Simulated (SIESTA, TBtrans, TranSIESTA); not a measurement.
# Transport through Fe chain with one bond drawn out by 2.0 Å

How does Fe chain with one bond drawn out by 2.0 Å carry current as the voltage rises? The current runs along the third cell vector; the first and last atoms are layers of the leads.

Method: LDA, numerical atomic orbitals (DZP), PseudoDojo norm-conserving files converted to PSML; Green functions with half-infinite leads, in the first sound run; inputs show where later runs differ, in SIESTA 5.4.2, TranSIESTA 5.4.2 and TBtrans 5.4.2.

Report form: the programs' logs are mostly left out.

### Step 1. The structure

The cell holds 12 atoms: 12 Fe. Its edges and angles: a = 9.000 Å, b = 9.000 Å, c = 29.120 Å, α = 90.0°, β = 90.0°, γ = 90.0°. Regions: left electrode layer, 4 atoms (4 Fe); scattering region, 4 atoms (4 Fe); right electrode layer, 4 atoms (4 Fe). Vacuum lies along a and b. The structure's axis is c.

Coordinates:

```xyz
12
Lattice="9.0000 0.0000 0.0000 0.0000 9.0000 0.0000 0.0000 0.0000 29.1200" Properties=species:S:1:pos:R:3
Fe    4.5000    4.5000    1.1300
Fe    4.5000    4.5000    3.3900
Fe    4.5000    4.5000    5.6500
Fe    4.5000    4.5000    7.9100
Fe    4.5000    4.5000   10.1700
Fe    4.5000    4.5000   12.4300
Fe    4.5000    4.5000   16.6900
Fe    4.5000    4.5000   18.9500
Fe    4.5000    4.5000   21.2100
Fe    4.5000    4.5000   23.4700
Fe    4.5000    4.5000   25.7300
Fe    4.5000    4.5000   27.9900
```

### Step 2. Bulk run of the lead

The half-infinite leads enter through self-energies, which come from the Hamiltonian of one bulk principal layer. This run also gives the lead's Fermi level, to which the junction is matched.

ELEC.fdf

```
SystemLabel ELEC
NumberOfAtoms 4
NumberOfSpecies 1
%block ChemicalSpeciesLabel
  1 26 Fe
%endblock ChemicalSpeciesLabel
LatticeConstant 1.0 Ang
%block LatticeVectors
  9.000000 0.000000 0.000000
  0.000000 9.000000 0.000000
  0.000000 0.000000 9.040000
%endblock LatticeVectors
AtomicCoordinatesFormat Ang
%block AtomicCoordinatesAndAtomicSpecies
  4.500000 4.500000 1.130000 1
  4.500000 4.500000 3.390000 1
  4.500000 4.500000 5.650000 1
  4.500000 4.500000 7.910000 1
%endblock AtomicCoordinatesAndAtomicSpecies
%block DM.InitSpin
  1 3.00
  2 3.00
  3 3.00
  4 3.00
%endblock DM.InitSpin
XC.Functional LDA
XC.Authors PW92
PAO.BasisSize DZP
PAO.EnergyShift 0.01 Ry
PAO.SplitNorm 0.15
Mesh.Cutoff 300 Ry
ElectronicTemperature 300 K
Spin polarized
MaxSCFIterations 200
SCF.MustConverge true
SCF.DM.Tolerance 0.0001
SCF.H.Tolerance 0.001 eV
SCF.Mixer.Method Pulay
SCF.Mixer.Weight 0.05
SCF.Mixer.History 10
WriteMullikenPop 1
%block kgrid.MonkhorstPack
  1 0 0 0.0
  0 1 0 0.0
  0 0 34 0.0
%endblock kgrid.MonkhorstPack
Diag.ParallelOverK true
TS.HS.Save true
TS.DE.Save true
```

Run with:

```bash
$ OMP_NUM_THREADS=1 mpirun -n 4 siesta ELEC.fdf > main.lead.out
```

Wall time 3.5 s (4 MPI ranks of Arm Neoverse V2, shared host); peak memory 0.71 GiB.

Numbers from this step:

```yaml
free_energy: -13607.7454 eV
fermi_energy: -3.142 eV
orbitals: 76
largest_coupling_past_the_next_principal_layer: 0 eV
```

SIESTA lists orbital radii in bohr. The longest on the lead's atoms, 6.52 bohr, is 3.45 Å, so two such orbitals overlap up to 6.90 Å; the nearest atoms of layers two apart are 11.30 Å apart. The projectors of the pseudopotentials let the Hamiltonian reach a little farther than the overlap.

The open system couples each principal layer to its neighbours alone. The stored Hamiltonian has no element past the next layer.

### Step 3. The junction at zero bias

This step: LDA, numerical atomic orbitals (DZP), PseudoDojo norm-conserving files converted to PSML; open system by non-equilibrium Green functions (TranSIESTA 5.4.2).

Now the junction itself. A periodic cycle gives a start, then the density is found from Green functions with open boundaries, summed on a complex contour that starts below the deepest valence shell.

DEV.fdf

```
SystemLabel DEV
NumberOfAtoms 12
NumberOfSpecies 1
%block ChemicalSpeciesLabel
  1 26 Fe
%endblock ChemicalSpeciesLabel
LatticeConstant 1.0 Ang
%block LatticeVectors
  9.000000 0.000000 0.000000
  0.000000 9.000000 0.000000
  0.000000 0.000000 29.120000
%endblock LatticeVectors
AtomicCoordinatesFormat Ang
%block AtomicCoordinatesAndAtomicSpecies
  4.500000 4.500000 1.130000 1
  4.500000 4.500000 3.390000 1
  4.500000 4.500000 5.650000 1
  4.500000 4.500000 7.910000 1
  4.500000 4.500000 10.170000 1
  4.500000 4.500000 12.430000 1
  4.500000 4.500000 16.690000 1
  4.500000 4.500000 18.950000 1
  4.500000 4.500000 21.210000 1
  4.500000 4.500000 23.470000 1
  4.500000 4.500000 25.730000 1
  4.500000 4.500000 27.990000 1
%endblock AtomicCoordinatesAndAtomicSpecies
%block DM.InitSpin
  1 3.00
  2 3.00
  3 3.00
  4 3.00
  5 3.00
  6 3.00
  7 3.00
  8 3.00
  9 3.00
  10 3.00
  11 3.00
  12 3.00
%endblock DM.InitSpin
XC.Functional LDA
XC.Authors PW92
PAO.BasisSize DZP
PAO.EnergyShift 0.01 Ry
PAO.SplitNorm 0.15
Mesh.Cutoff 300 Ry
ElectronicTemperature 300 K
Spin polarized
MaxSCFIterations 200
SCF.MustConverge true
SCF.DM.Tolerance 0.002
SCF.H.Tolerance 0.03 eV
TS.SCF.DM.Tolerance 0.0001
TS.SCF.H.Tolerance 2.205e-04 Ry
SCF.Mixer.Method Pulay
SCF.Mixer.Weight 0.05
SCF.Mixer.History 10
WriteMullikenPop 1
%block kgrid.MonkhorstPack
  1 0 0 0.0
  0 1 0 0.0
  0 0 6 0.0
%endblock kgrid.MonkhorstPack
%block TS.Elecs
  Left
  Right
%endblock TS.Elecs
%block TS.Elec.Left
  HS ELEC.TSHS
  DM-init bulk
  chemical-potential Left
  semi-inf-direction -A3
  electrode-position 1
  bulk true
  Eta 0.0001 eV
  Out-of-core true
  tbt.Out-of-core false
%endblock TS.Elec.Left
%block TS.Elec.Right
  HS ELEC.TSHS
  DM-init bulk
  chemical-potential Right
  semi-inf-direction +A3
  electrode-position end -1
  bulk true
  Eta 0.0001 eV
  Out-of-core true
  tbt.Out-of-core false
%endblock TS.Elec.Right
%block TS.ChemPots
  Left
  Right
%endblock TS.ChemPots
%block TS.ChemPot.Left
  mu V/2
  contour.eq
    begin
      C-Left
      T-Left
    end
%endblock TS.ChemPot.Left
%block TS.Contour.C-Left
  part circle
  from -110.0 eV + V/2 to -10 kT + V/2
  points 40
  method g-legendre
%endblock TS.Contour.C-Left
%block TS.Contour.T-Left
  part tail
  from prev to inf
  points 10
  method g-fermi
%endblock TS.Contour.T-Left
%block TS.ChemPot.Right
  mu -V/2
  contour.eq
    begin
      C-Right
      T-Right
    end
%endblock TS.ChemPot.Right
%block TS.Contour.C-Right
  part circle
  from -110.0 eV - V/2 to -10 kT - V/2
  points 40
  method g-legendre
%endblock TS.Contour.C-Right
%block TS.Contour.T-Right
  part tail
  from prev to inf
  points 10
  method g-fermi
%endblock TS.Contour.T-Right
TS.Elecs.Neglect.Principal true
TS.Contours.Eq.Pole 2.5 eV
%block TS.Contours.nEq
  neq
%endblock TS.Contours.nEq
%block TS.Contour.nEq.neq
  part line
  from -|V|/2 - 5 kT to |V|/2 + 5 kT
  delta 0.02 eV
  method mid-rule
%endblock TS.Contour.nEq.neq
SaveElectrostaticPotential true
DM.UseSaveDM true
SolutionMethod transiesta
TS.Voltage 0 eV
TS.SCF.dQ.Converge false
TS.Contours.nEq.Eta 0.005 eV
```

Run with:

```bash
$ OMP_NUM_THREADS=1 mpirun -n 4 siesta DEV.fdf > main.scf0.out
```

Wall time 23 s (4 MPI ranks); peak memory 1 GiB.

This step gave:

| Property | Result |
| --- | --- |
| orbitals | 228 |
| excess charge of the open region | -0.00568 e |

Mulliken moment by atom:

| atom | Mulliken moment (μB) |
| --- | --- |
| Fe1 | 3.37 |
| Fe2 | 3.37 |
| Fe3 | 3.38 |
| Fe4 | 3.41 |
| Fe5 | 3.35 |
| Fe6 | 3.62 |
| Fe7 | 3.62 |
| Fe8 | 3.35 |
| Fe9 | 3.41 |
| Fe10 | 3.38 |
| Fe11 | 3.37 |
| Fe12 | 3.37 |

The open region is not held to a fixed charge; it ends 0.0057 electron under neutrality, which is small. The largest force on an atom between the electrode layers and over 3 Å from them is 2.0 eV/Å, so this geometry lies well off its minimum at this level.

### Step 4. Transmission at zero bias

This step: LDA, numerical atomic orbitals (DZP), PseudoDojo norm-conserving files converted to PSML; open system by non-equilibrium Green functions (TBtrans 5.4.2).

T(E) comes from the Green function of the saved Hamiltonian with both leads attached, energy by energy.

TBT.fdf

```
TS.Voltage 0 eV
%block TBT.k
  1 0 0 0.0
  0 1 0 0.0
  0 0 1 0.0
%endblock TBT.k
%block TBT.Contour.line
  from -2.0125 eV to 2.0125 eV
  delta 0.025 eV
  method mid-rule
%endblock TBT.Contour.line
TBT.T.Bulk true
TBT.DOS.Gf true
TBT.T.Eig 3
TBT.Elecs.Eta 0.0001 eV
TBT.DOS.A true
TBT.Current.Orb true
%include DEV.fdf
```

Run with:

```bash
$ OMP_NUM_THREADS=1 mpirun -n 4 tbtrans TBT.fdf > main.tbt0.out
```

Wall time 4.2 s (4 MPI ranks); peak memory 0.18 GiB.

Numbers from this step:

- transmission of spin up: 0.4726
- transmission of spin down: 0.3618
- open channels, spin up: 0.9998
- open channels, spin down: 3.998
- conductance: 0.4173 G₀
- thermopower: -3.328 μV/K

Each spin. Table of transmission by energy, zero at the Fermi level:

| energy (eV) | up | down |
| --- | --- | --- |
| -2.000 | 0.208 | 0.0775 |
| -1.900 | 0.226 | 0.0856 |
| -1.800 | 0.242 | 0.0941 |
| -1.700 | 0.258 | 0.103 |
| -1.600 | 0.273 | 0.113 |
| -1.500 | 0.287 | 0.124 |
| -1.400 | 0.300 | 0.135 |
| -1.300 | 0.312 | 0.148 |
| -1.200 | 0.325 | 0.162 |
| -1.100 | 0.332 | 0.177 |
| -1.000 | 0.341 | 0.195 |
| -0.900 | 0.352 | 0.218 |
| -0.800 | 0.363 | 0.237 |
| -0.700 | 0.375 | 0.252 |
| -0.600 | 0.387 | 0.266 |
| -0.500 | 0.399 | 0.279 |
| -0.400 | 0.412 | 0.292 |
| -0.300 | 0.426 | 0.307 |
| -0.200 | 0.441 | 0.323 |
| -0.100 | 0.456 | 0.342 |
| 0.000 | 0.473 | 0.362 |
| 0.100 | 0.490 | 0.384 |
| 0.200 | 0.509 | 0.407 |
| 0.300 | 0.528 | 0.432 |
| 0.400 | 0.549 | 0.458 |
| 0.500 | 0.572 | 0.485 |
| 0.600 | 0.595 | 0.512 |
| 0.700 | 0.620 | 0.540 |
| 0.800 | 0.647 | 0.568 |
| 0.900 | 0.674 | 0.596 |
| 1.000 | 0.703 | 0.624 |
| 1.100 | 0.732 | 0.651 |
| 1.200 | 0.786 | 0.678 |
| 1.300 | 0.839 | 0.703 |
| 1.400 | 0.887 | 0.725 |
| 1.500 | 0.931 | 0.737 |
| 1.600 | 0.972 | 0.755 |
| 1.700 | 1.01 | 0.804 |
| 1.800 | 1.05 | 0.891 |
| 1.900 | 1.08 | 0.951 |
| 2.000 | 1.10 | 0.993 |

Mulliken DOS an atom, spin up over height of the atomic layer and energy from the Fermi level.

Ten even steps from '_' (0.07 states/eV) to '@' (1.91 states/eV), each cell a mean:
```
::----::
--------
--------
--::::--
::....::
________
________
________
________
________
________
________
________
________
________
________
________
**....**
@@----@@
@@----@@
%%====%%
**++++**
```
Columns: height of the atomic layer (Å) from 10.2 to 18.9 (not evenly spaced); rows upwards: energy from the Fermi level (eV) from -2 to 2.

Mulliken DOS an atom, spin down over height of the atomic layer and energy from the Fermi level.

Ten even steps from '0' (0.1 states/eV) to '9' (8.9 states/eV), each cell a mean:
```
0000
0000
0000
1001
1001
1111
1111
0110
6226
2332
3993
0110
0110
1111
2112
3113
1001
0000
0000
0000
0000
0000
```
Columns: height of the atomic layer (Å) from 10.2 to 18.9 (not evenly spaced); rows upwards: energy from the Fermi level (eV) from -2 to 2.

Each spin. Table of open channels of the lead by energy, zero at the Fermi level:

| energy (eV) | up | down |
| --- | --- | --- |
| -2.000 | 4.00 | 1.000 |
| -1.900 | 4.00 | 1.000 |
| -1.800 | 4.00 | 1.000 |
| -1.700 | 4.00 | 1.000 |
| -1.600 | 4.00 | 1.000 |
| -1.500 | 4.00 | 1.000 |
| -1.400 | 4.00 | 1.000 |
| -1.300 | 4.00 | 1.000 |
| -1.200 | 3.99 | 1.000 |
| -1.100 | 1.000 | 1.000 |
| -1.000 | 1.000 | 2.99 |
| -0.900 | 1.000 | 3.99 |
| -0.800 | 1.000 | 4.00 |
| -0.700 | 1.000 | 4.00 |
| -0.600 | 1.000 | 4.00 |
| -0.500 | 1.000 | 4.00 |
| -0.400 | 1.000 | 4.00 |
| -0.300 | 1.000 | 4.00 |
| -0.200 | 1.000 | 4.00 |
| -0.100 | 1.000 | 4.00 |
| 0.000 | 1.000 | 4.00 |
| 0.100 | 1.000 | 5.99 |
| 0.200 | 1.000 | 5.99 |
| 0.300 | 1.000 | 5.99 |
| 0.400 | 1.000 | 5.99 |
| 0.500 | 1.000 | 5.98 |
| 0.600 | 1.000 | 4.00 |
| 0.700 | 1.000 | 4.00 |
| 0.800 | 1.000 | 4.00 |
| 0.900 | 1.000 | 4.00 |
| 1.000 | 1.000 | 4.00 |
| 1.100 | 1.000 | 4.00 |
| 1.200 | 3.00 | 4.00 |
| 1.300 | 3.00 | 4.00 |
| 1.400 | 3.00 | 4.00 |
| 1.500 | 3.00 | 4.00 |
| 1.600 | 3.00 | 3.00 |
| 1.700 | 3.00 | 1.000 |
| 1.800 | 3.00 | 3.00 |
| 1.900 | 3.00 | 3.00 |
| 2.000 | 3.00 | 3.00 |

The density of states has structure finer than the step of the table below, so its rows give means over 0.2 eV, whole bins alone (the curve runs from -2 to 2 eV). Peaks (eV: height): up -1.48: 5.24, 1.57: 2.72; down 0.05: 69.7, 0.47: 20.6.

Each spin; device region. The density of states by energy, zero at the Fermi level; means over each step; values in states/eV:

| energy (eV) | up | down |
| --- | --- | --- |
| -1.8 | 4.90 | 0.591 |
| -1.6 | 5.16 | 0.553 |
| -1.4 | 5.15 | 0.525 |
| -1.2 | 3.29 | 0.508 |
| -1.0 | 0.488 | 4.52 |
| -0.8 | 0.470 | 8.49 |
| -0.6 | 0.454 | 7.45 |
| -0.4 | 0.443 | 5.78 |
| -0.2 | 0.434 | 4.55 |
| 0.0 | 0.428 | 16.7 |
| 0.2 | 0.424 | 12.2 |
| 0.4 | 0.423 | 17.1 |
| 0.6 | 0.425 | 6.24 |
| 0.8 | 0.428 | 4.18 |
| 1.0 | 0.434 | 4.45 |
| 1.2 | 1.80 | 4.54 |
| 1.4 | 2.61 | 4.18 |
| 1.6 | 2.71 | 2.33 |
| 1.8 | 2.64 | 1.65 |

Table of eigenchannel transmission by energy, zero at the Fermi level:

| energy (eV) | channel 1 up | channel 2 up | channel 3 up | channel 1 down | channel 2 down | channel 3 down |
| --- | --- | --- | --- | --- | --- | --- |
| -2.000 | 0.206 | 7.4e-4 | 7.4e-4 | 0.0775 | 4.8e-13 | 0 |
| -1.800 | 0.240 | 8.7e-4 | 8.7e-4 | 0.0941 | 5.0e-13 | 0 |
| -1.600 | 0.271 | 9.5e-4 | 9.5e-4 | 0.113 | 6.2e-13 | 0 |
| -1.400 | 0.298 | 8.8e-4 | 8.8e-4 | 0.135 | 1.1e-12 | 0 |
| -1.200 | 0.324 | 4.1e-4 | 4.1e-4 | 0.162 | 4.6e-12 | 1.3e-13 |
| -1.000 | 0.341 | 6.7e-12 | 6.7e-12 | 0.195 | 1.8e-4 | 1.8e-4 |
| -0.800 | 0.363 | 6.4e-13 | 6.4e-13 | 0.224 | 0.00993 | 0.00118 |
| -0.600 | 0.387 | 2.6e-13 | 2.1e-13 | 0.250 | 0.0141 | 0.00116 |
| -0.400 | 0.412 | 2.5e-13 | 1.2e-13 | 0.279 | 0.0125 | 6.3e-4 |
| -0.200 | 0.441 | 2.5e-13 | 9.6e-14 | 0.314 | 0.00944 | 2.2e-4 |
| 0.000 | 0.473 | 2.4e-13 | 1.1e-13 | 0.355 | 0.00677 | 2.3e-5 |
| 0.200 | 0.509 | 2.3e-13 | 1.6e-13 | 0.402 | 0.00488 | 2.7e-5 |
| 0.400 | 0.549 | 3.4e-13 | 3.4e-13 | 0.454 | 0.00363 | 2.6e-4 |
| 0.600 | 0.595 | 1.0e-12 | 1.0e-12 | 0.508 | 0.00277 | 8.1e-4 |
| 0.800 | 0.647 | 5.4e-12 | 5.4e-12 | 0.562 | 0.00215 | 0.00184 |
| 1.000 | 0.703 | 1.0e-10 | 1.0e-10 | 0.615 | 0.00359 | 0.00359 |
| 1.200 | 0.763 | 0.0117 | 0.0117 | 0.664 | 0.00627 | 0.00627 |
| 1.400 | 0.825 | 0.0308 | 0.0308 | 0.704 | 0.00992 | 0.00992 |
| 1.600 | 0.887 | 0.0428 | 0.0428 | 0.728 | 0.0133 | 0.0133 |
| 1.800 | 0.942 | 0.0517 | 0.0517 | 0.862 | 0.0149 | 0.0149 |
| 2.000 | 0.984 | 0.0591 | 0.0591 | 0.941 | 0.0259 | 0.0259 |

The conductance is 0.417 G0. By hand: With G0 = 2e²/h = 77.48 µS, G = 0.417 × 77.48 µS = 32.3 µS, a resistance of 30.9 kΩ.

### Step 5. The open system under bias, bias -0.3 V

This step: LDA, numerical atomic orbitals (DZP), PseudoDojo norm-conserving files converted to PSML; open system by non-equilibrium Green functions (TranSIESTA 5.4.2).

The lower lead's level is set to -0.15 eV and the upper one's to +0.15 eV. The run starts from the density of the voltage before, since a large jump in bias often fails to converge.

DEV.fdf, as its differences from that of step 3:

```diff
@@ -49,3 +49,3 @@
 Spin polarized
-MaxSCFIterations 200
+MaxSCFIterations 120
 SCF.MustConverge true
@@ -54,6 +54,6 @@
 TS.SCF.DM.Tolerance 0.0001
-TS.SCF.H.Tolerance 2.205e-04 Ry
+TS.SCF.H.Tolerance 3.675e-04 Ry
 SCF.Mixer.Method Pulay
 SCF.Mixer.Weight 0.05
-SCF.Mixer.History 10
+SCF.Mixer.History 4
 WriteMullikenPop 1
@@ -148,3 +148,3 @@
 SolutionMethod transiesta
-TS.Voltage 0 eV
+TS.Voltage -0.3 eV
 TS.SCF.dQ.Converge false
```

Run with:

```bash
$ OMP_NUM_THREADS=1 mpirun -n 4 siesta DEV.fdf > main.scf-0.3.out
```

Run time: 20 s. Hardware: 4 MPI ranks; peak memory 1 GiB.

Numbers from this step:

```yaml
excess_charge_of_the_open_region: -0.00602 e
```

Electrostatic, mean over the points within 1.5 Å of the atoms' projections. The potential energy less that at 0 V, bias -0.3 V by z:

| z (Å) | potential energy less that at 0 V, bias -0.3 V (eV) |
| --- | --- |
| 0 | -0.150 |
| 1 | -0.147 |
| 2 | -0.144 |
| 3 | -0.142 |
| 4 | -0.139 |
| 5 | -0.138 |
| 6 | -0.138 |
| 7 | -0.141 |
| 8 | -0.148 |
| 9 | -0.147 |
| 10 | -0.148 |
| 11 | -0.114 |
| 12 | -0.130 |
| 13 | -0.136 |
| 14 | -0.0581 |
| 15 | 0.0493 |
| 16 | 0.130 |
| 17 | 0.134 |
| 18 | 0.111 |
| 19 | 0.146 |
| 20 | 0.147 |
| 21 | 0.146 |
| 22 | 0.140 |
| 23 | 0.137 |
| 24 | 0.138 |
| 25 | 0.140 |
| 26 | 0.142 |
| 27 | 0.145 |
| 28 | 0.148 |
| 29 | 0.151 |

Mulliken moment by atom:

| atom | Mulliken moment (μB) |
| --- | --- |
| Fe1 | 3.37 |
| Fe2 | 3.37 |
| Fe3 | 3.37 |
| Fe4 | 3.41 |
| Fe5 | 3.37 |
| Fe6 | 3.64 |
| Fe7 | 3.61 |
| Fe8 | 3.34 |
| Fe9 | 3.40 |
| Fe10 | 3.38 |
| Fe11 | 3.37 |
| Fe12 | 3.37 |

The open region is not held to a fixed charge; it ends 0.0060 electron under neutrality, which is small.

### Step 6. Transmission and current under bias, bias -0.3 V

This step: LDA, numerical atomic orbitals (DZP), PseudoDojo norm-conserving files converted to PSML; open system by non-equilibrium Green functions (TBtrans 5.4.2).

The transmission is formed anew from the Hamiltonian under bias, and the current is its integral weighted by the difference of the leads' Fermi functions.

TBT.fdf, as its differences from that of step 4:

```diff
@@ -1,2 +1,2 @@
-TS.Voltage 0 eV
+TS.Voltage -0.3 eV
 %block TBT.k
```

Run with:

```bash
$ OMP_NUM_THREADS=1 mpirun -n 4 tbtrans TBT.fdf > main.tbt-0.3.out
```

Elapsed: 4.2 s, on 4 MPI ranks; peak memory 0.19 GiB.

Numbers from this step:

| Property | Result |
| --- | --- |
| transmission of spin down | 0.3625 |
| current | -9.72e-6 A, both spins |

Each spin; bias -0.3 V. Transmission against energy, zero at the mean Fermi level:

| energy (eV) | up | down |
| --- | --- | --- |
| -2.000 | 0.207 | 0.0774 |
| -1.900 | 0.224 | 0.0854 |
| -1.800 | 0.241 | 0.0940 |
| -1.700 | 0.257 | 0.103 |
| -1.600 | 0.272 | 0.113 |
| -1.500 | 0.286 | 0.124 |
| -1.400 | 0.299 | 0.135 |
| -1.300 | 0.311 | 0.148 |
| -1.200 | 0.320 | 0.162 |
| -1.100 | 0.332 | 0.179 |
| -1.000 | 0.344 | 0.194 |
| -0.900 | 0.353 | 0.209 |
| -0.800 | 0.363 | 0.228 |
| -0.700 | 0.375 | 0.251 |
| -0.600 | 0.387 | 0.265 |
| -0.500 | 0.399 | 0.279 |
| -0.400 | 0.412 | 0.293 |
| -0.300 | 0.426 | 0.307 |
| -0.200 | 0.441 | 0.324 |
| -0.100 | 0.456 | 0.342 |
| 0.000 | 0.473 | 0.362 |
| 0.100 | 0.490 | 0.384 |
| 0.200 | 0.509 | 0.408 |
| 0.300 | 0.529 | 0.432 |
| 0.400 | 0.550 | 0.458 |
| 0.500 | 0.572 | 0.485 |
| 0.600 | 0.596 | 0.512 |
| 0.700 | 0.621 | 0.539 |
| 0.800 | 0.647 | 0.567 |
| 0.900 | 0.675 | 0.595 |
| 1.000 | 0.703 | 0.622 |
| 1.100 | 0.733 | 0.649 |
| 1.200 | 0.764 | 0.674 |
| 1.300 | 0.824 | 0.696 |
| 1.400 | 0.883 | 0.703 |
| 1.500 | 0.931 | 0.746 |
| 1.600 | 0.974 | 0.768 |
| 1.700 | 1.01 | 0.825 |
| 1.800 | 1.05 | 0.888 |
| 1.900 | 1.08 | 0.903 |
| 2.000 | 1.10 | 0.988 |

The current is -9.72 μA for both spins, so I/V is 0.418 G0. TBtrans prints each spin apart. By hand: Landauer's sum over the window from -0.15 to 0.15 eV: T (mean of the spins) at five even points is 0.391, 0.404, 0.418, 0.432, 0.448, Simpson's rule gives a mean of 0.418, and I ≈ 77.48 µS × 0.418 × -0.3 V = -9.72 μA, with sharp Fermi edges.

### Step 7. Self-consistent junction under bias, bias -0.6 V

This step: LDA, numerical atomic orbitals (DZP), PseudoDojo norm-conserving files converted to PSML; open system by non-equilibrium Green functions (TranSIESTA 5.4.2).

The bias moves on to -0.6 V from the last converged density.

DEV.fdf, as its differences from that of step 5:

```diff
@@ -148,3 +148,3 @@
 SolutionMethod transiesta
-TS.Voltage -0.3 eV
+TS.Voltage -0.6 eV
 TS.SCF.dQ.Converge false
```

Run with:

```bash
$ OMP_NUM_THREADS=1 mpirun -n 4 siesta DEV.fdf > main.scf-0.6.out
```

The job ended after 23 s (4 MPI ranks; peak memory 1 GiB).

Electrostatic, mean over the points within 1.5 Å of the atoms' projections. The potential energy less that at 0 V, bias -0.6 V by z:

| z (Å) | potential energy less that at 0 V, bias -0.6 V (eV) |
| --- | --- |
| 0 | -0.300 |
| 1 | -0.294 |
| 2 | -0.289 |
| 3 | -0.284 |
| 4 | -0.279 |
| 5 | -0.276 |
| 6 | -0.276 |
| 7 | -0.282 |
| 8 | -0.297 |
| 9 | -0.294 |
| 10 | -0.295 |
| 11 | -0.227 |
| 12 | -0.260 |
| 13 | -0.272 |
| 14 | -0.114 |
| 15 | 0.101 |
| 16 | 0.258 |
| 17 | 0.265 |
| 18 | 0.222 |
| 19 | 0.292 |
| 20 | 0.293 |
| 21 | 0.291 |
| 22 | 0.278 |
| 23 | 0.274 |
| 24 | 0.275 |
| 25 | 0.279 |
| 26 | 0.284 |
| 27 | 0.290 |
| 28 | 0.295 |
| 29 | 0.301 |

The open region is not held to a fixed charge; it ends 0.0066 electron under neutrality, which is small.

[end of part 1 of 2]

[Logs are printed without paths, hosts, clocks, repeated set-up lines and the standing remarks that a program may print on its own settings, such as how far it seeks lower states.]

[Hosts, paths, dates, database ids (printed as entryN), source tags and the programs' standing remarks are cut or masked in the printed files.]
